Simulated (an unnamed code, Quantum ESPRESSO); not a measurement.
## ZrSc in the Bh ordering: electron–phonon coupling with Quantum ESPRESSO

Aim: mode couplings and λ of ZrSc in the Bh ordering by double-delta sums in Quantum ESPRESSO. The first relaxation steps of the session are not shown, so no cell shown is the starting entry, unless a step says so.

Calculated with the unnamed code and Quantum ESPRESSO 7.5; DFT LDA, scalar-relativistic, plane waves, PAW, in the first sound run; inputs show where later runs differ.

Report form: the programs' logs are mostly left out.

The structure was built from a prototype and need not be the compound's stable phase.

### Step 1. The cell after earlier relaxation steps

The structure is hexagonal, space group P-6m2 (No. 187). The conventional cell has a = 3.183 Å, b = 3.183 Å, c = 5.019 Å, α = 90.00°, β = 90.00°, γ = 120.00°. Nearest to Sc lie 6 Zr at 3.11 Å and 6 Sc at 3.18 Å. Nearest to Zr lie 6 Sc at 3.11 Å and 6 Zr at 3.18 Å. Farther neighbours are not listed.

Coordinates:

```cif
data_structure
_symmetry_space_group_name_H-M 'P 1'
_symmetry_Int_Tables_number 1
_cell_length_a 3.1827
_cell_length_b 3.1827
_cell_length_c 5.0189
_cell_angle_alpha 90.000
_cell_angle_beta 90.000
_cell_angle_gamma 120.000
_cell_volume 44.03
loop_
_atom_site_label
_atom_site_type_symbol
_atom_site_fract_x
_atom_site_fract_y
_atom_site_fract_z
_atom_site_occupancy
Sc1 Sc 0.33333 0.66667 0.25000 1
Zr2 Zr 0.66667 0.33333 0.75000 1
```

### Step 2. Relaxing tightly for phonons

Phonons are second derivatives about the minimum, so the remaining forces must be small: the thresholds are tightened. Earlier relaxation steps are not shown.

Input file input.yaml:

```yaml
crystal:
  lattice:
    - [3.1827421873, 0.0, 0.0]
    - [-1.5913710937, 2.7563355879, 0.0]
    - [0.0, 0.0, 5.0189490629]
  atoms:
    - { symbol: Sc, position: [0.3333333333, 0.6666666667, 0.25] }
    - { symbol: Zr, position: [0.6666666667, 0.3333333333, 0.75] }
kpoints:
  mp_grid: { grid: [12, 12, 6] }
hamiltonian:
  xc: lda
scf:
  occupations: { method: methfessel_paxton, width: 0.2 }
output:
  forces: true
  stress: true
  eigenvalues: true
relax:
  adjacent_minimum: "off"
  f_tol: 0.001
  max_steps: 60
  cell: { stress_tol: 0.01 }
```

On the command line:

```
> dft run input.yaml --threads 4 --pin off --max-ram 8192MiB --backend cpu --events-out ev --progress --plain --runs-dir out
```

Elapsed: 4.4 s, on 4 threads of Arm Neoverse V2, shared host; peak memory 0.43 GiB.

Little changed from the start: no atom moved by 0.005 Å and no cell edge by 0.1 %.

Numbers from this step:

* pressure: 0.003778 GPa
* volume per atom: 22.00 Å³
* metallic on mesh: yes
* gap on the k-mesh: 0 eV

The largest force is now zero by symmetry and the largest stress component 0.0069 GPa.

### Step 3. Second program, ground state

ph.x needs a tightly converged ground state on the same k mesh; the cell is that of the step before.

This step: DFT LDA, scalar-relativistic, plane waves, GBRV ultrasoft pseudopotentials (Quantum ESPRESSO 7.5).

Input file pw.in:

```
 &control
    calculation='scf',
    prefix='x',
    outdir='./tmp',
    pseudo_dir='./pseudo',
    tprnfor=.true.,
    tstress=.true.,
 /
 &system
    ibrav=4,
    celldm(1)=6.01472418,
    celldm(3)=1.57573404,
    nat=2,
    ntyp=2,
    ecutwfc=45.0,
    ecutrho=360.0,
    occupations='smearing',
    smearing='mv',
    degauss=0.01469973,
    nbnd=21,
 /
 &electrons
    conv_thr=1.0d-11,
    mixing_beta=0.5,
 /
ATOMIC_SPECIES
 Sc     44.9559  Sc.upf
 Zr     91.2240  Zr.upf
ATOMIC_POSITIONS crystal
 Sc     0.333333333   0.666666667   0.250000000
 Zr     0.666666667   0.333333333   0.750000000
K_POINTS automatic
 8 8 4 0 0 0
```

On the command line:

```
> OMP_NUM_THREADS=1 mpirun -n 4 pw.x -nk 4 -in pw.in > pw.x.log
```

Hardware: 4 MPI ranks.

This step gave:

```yaml
pressure: 0.08067 GPa
```

With these potentials, mesh and smearing the cell is at 0.081 GPa.

### Step 4. Second program, linear response: cold smearing of 0.2 eV

ph.x gives each mode's frequency and linewidth; λ of a mode follows from Gaussian double-delta sums over the k mesh, here at four widths.

Input file ph.in:

```
phonons and couplings
 &inputph
    prefix='x',
    outdir='./tmp',
    tr2_ph=1.0d-15,
    fildyn='x.dyn',
    fildvscf='dvscf',
    ldisp=.true.,
    nq1=2,
    nq2=2,
    nq3=2,
    electron_phonon='simple',
    el_ph_ngauss=0,
    el_ph_sigma=0.00734986,
    el_ph_nsigma=4,
    alpha_mix(1)=0.5,
    amass(1)=44.9559,
    amass(2)=91.224,
 /
```

On the command line:

```
> OMP_NUM_THREADS=1 mpirun -n 4 ph.x -nk 4 -in ph.in > ph.x.log
```

Numbers from this step:

```
highest frequency, solved or plainly interpolated : 217.8 cm⁻¹
omega log against width                           : 11.25, 9.557, 9.491, 9.577 meV, at widths 0.1 to 0.4 eV
```

As ph.x prints them, no sum rule imposed; at the zone centre the sum is no linewidth. Double-delta sums:

```
q1   q2   q3  star  mode  omega (meV)  lambda_q, sigma 0.1 eV  lambda_q, sigma 0.2 eV  lambda_q, sigma 0.3 eV  lambda_q, sigma 0.4 eV  half width at sigma 0.2 (meV)
 0    0    0     1     1       -1.152                       0                       0                       0                       0                        2.07e-4
 0    0    0     1     2       -1.013                       0                       0                       0                       0                        4.14e-5
 0    0    0     1     3       -1.013                       0                       0                       0                       0                        4.14e-5
 0    0    0     1     4        13.02                  0.5584                  0.2547                  0.1827                  0.1563                         0.2244
 0    0    0     1     5        13.02                  0.5584                  0.2547                  0.1827                  0.1563                         0.2244
 0    0    0     1     6        20.28                  0.2499                  0.1926                  0.2005                  0.2078                          0.412
 0    0  0.5     1     1        8.593                  0.0089                  0.0343                  0.0428                  0.0616                        0.01315
 0    0  0.5     1     2        8.593                  0.0089                  0.0343                  0.0428                  0.0616                        0.01315
 0    0  0.5     1     3        10.97                  0.1656                  0.1198                  0.0935                  0.0801                        0.07498
 0    0  0.5     1     4        10.97                  0.1656                  0.1198                  0.0935                  0.0801                        0.07498
 0    0  0.5     1     5        16.22                  0.1188                  0.1579                  0.1281                  0.1055                          0.216
 0    0  0.5     1     6        23.36                  0.0339                   0.072                  0.0625                  0.0528                         0.2042
 0  0.5    0     3     1        11.21                  0.1045                  0.1914                  0.2526                  0.2859                          0.125
 0  0.5    0     3     2        11.59                  0.3578                  0.1657                   0.148                   0.157                         0.1157
 0  0.5    0     3     3        12.08                   1.306                   1.006                  0.7818                  0.6391                         0.7626
 0  0.5    0     3     4        21.05                  0.2151                  0.1593                   0.136                  0.1232                         0.3668
 0  0.5    0     3     5        23.32                  0.0411                  0.0295                  0.0392                  0.0463                        0.08346
 0  0.5    0     3     6           27                  0.1458                  0.1169                  0.0949                  0.0829                         0.4432
 0  0.5  0.5     3     1        6.356                   1.343                   2.383                   2.141                   1.889                         0.5004
 0  0.5  0.5     3     2        16.04                   0.126                  0.1034                  0.0977                  0.1045                         0.1383
 0  0.5  0.5     3     3        16.71                  0.0125                   0.039                  0.0634                  0.0794                        0.05662
 0  0.5  0.5     3     4        18.78                  0.1286                   0.084                  0.0684                  0.0605                          0.154
 0  0.5  0.5     3     5        25.34                  0.2669                  0.1677                  0.1224                  0.0983                         0.5596
 0  0.5  0.5     3     6        26.01                  0.0271                  0.0472                  0.0534                  0.0555                         0.1662
```

Mean over the q mesh without its centre; few wavevectors enter, so none of the widths can be taken as converged. The coupling constant λ, lambda by Gaussian width:

```
Gaussian width (eV)  coupling constant λ, lambda
              0.100                         1.82
              0.200                         2.00
              0.300                         1.78
              0.400                         1.61
```

λ runs from 1.82 at 0.1 eV to 1.61 at 0.4 eV.

### Step 5. Second program, ground state

Edit pw.in of step 3 so:

```diff
@@ -14,4 +14,4 @@
     ntyp=2,
-    ecutwfc=45.0,
-    ecutrho=360.0,
+    ecutwfc=25.0,
+    ecutrho=200.0,
     occupations='smearing',
```

On the command line:

```
> OMP_NUM_THREADS=1 mpirun -n 4 pw.x -nk 4 -in pw.in > pw.x.log
```

Numbers from this step:

```
pressure : -0.3687 GPa
```

With these potentials, mesh and smearing the cell is at -0.37 GPa.

### Step 6. Phonons and couplings with ph.x: cold smearing of 0.2 eV

ph.in is that of step 4.

On the command line:

```
> OMP_NUM_THREADS=1 mpirun -n 4 ph.x -nk 4 -in ph.in > ph.x.log
```

Numbers from this step:

* highest frequency, solved or plainly interpolated: 218.1 cm⁻¹
* omega log against width: 11.27, 9.569, 9.502, 9.588 meV, at widths 0.1 to 0.4 eV

As ph.x prints them, no sum rule imposed; at the zone centre the sum is no linewidth. Double-delta sums:

```
q1   q2   q3  star  mode  omega (meV)  lambda_q, sigma 0.1 eV  lambda_q, sigma 0.2 eV  lambda_q, sigma 0.3 eV  lambda_q, sigma 0.4 eV  half width at sigma 0.2 (meV)
 0    0    0     1     1       -1.061                       0                       0                       0                       0                        4.14e-5
 0    0    0     1     2       -1.061                       0                       0                       0                       0                        4.14e-5
 0    0    0     1     3      -0.8552                       0                       0                       0                       0                        2.07e-4
 0    0    0     1     4        13.02                  0.5596                  0.2548                  0.1828                  0.1563                         0.2244
 0    0    0     1     5        13.02                  0.5596                  0.2548                  0.1828                  0.1563                         0.2244
 0    0    0     1     6        20.28                  0.2495                  0.1925                  0.2004                  0.2076                         0.4114
 0    0  0.5     1     1        8.571                  0.0089                  0.0344                   0.043                  0.0619                        0.01311
 0    0  0.5     1     2        8.571                  0.0089                  0.0344                   0.043                  0.0619                        0.01311
 0    0  0.5     1     3        10.99                  0.1642                  0.1191                  0.0931                  0.0798                        0.07469
 0    0  0.5     1     4        10.99                  0.1642                  0.1191                  0.0931                  0.0798                        0.07469
 0    0  0.5     1     5        16.22                  0.1192                  0.1585                  0.1284                  0.1057                         0.2165
 0    0  0.5     1     6        23.38                  0.0342                  0.0721                  0.0625                  0.0527                         0.2047
 0  0.5    0     3     1        11.22                  0.1052                  0.1914                  0.2523                  0.2854                         0.1252
 0  0.5    0     3     2        11.59                  0.3585                  0.1656                   0.148                  0.1571                         0.1155
 0  0.5    0     3     3        12.07                   1.306                   1.006                  0.7827                  0.6398                          0.762
 0  0.5    0     3     4        21.06                  0.2151                  0.1591                  0.1359                   0.123                         0.3667
 0  0.5    0     3     5        23.34                  0.0408                  0.0294                  0.0391                  0.0462                        0.08325
 0  0.5    0     3     6        27.04                  0.1453                  0.1165                  0.0947                  0.0827                         0.4424
 0  0.5  0.5     3     1        6.366                   1.337                   2.376                   2.136                   1.885                         0.5002
 0  0.5  0.5     3     2        16.06                  0.1257                  0.1031                  0.0974                  0.1042                         0.1381
 0  0.5  0.5     3     3        16.72                  0.0124                   0.039                  0.0633                  0.0794                        0.05653
 0  0.5  0.5     3     4        18.81                   0.127                  0.0832                  0.0678                  0.0601                         0.1531
 0  0.5  0.5     3     5        25.36                  0.2666                  0.1674                  0.1222                  0.0981                         0.5593
 0  0.5  0.5     3     6        26.03                   0.027                  0.0471                  0.0533                  0.0554                         0.1658
```

Mean over the q mesh without its centre; few wavevectors enter, so none of the widths can be taken as converged. Coupling constant λ, lambda against Gaussian width:

```
Gaussian width (eV)  coupling constant λ, lambda
              0.100                         1.81
              0.200                         2.00
              0.300                         1.78
              0.400                         1.61
```

λ runs from 1.81 at 0.1 eV to 1.61 at 0.4 eV.

(Continued in part 2 of 3.)

[Logs are printed without paths, hosts, clocks, repeated set-up lines and the standing remarks that a program may print on its own settings, such as how far it seeks lower states.]

[Hosts, paths, dates, database ids (printed as entryN), source tags and the programs' standing remarks are cut or masked in the printed files.]
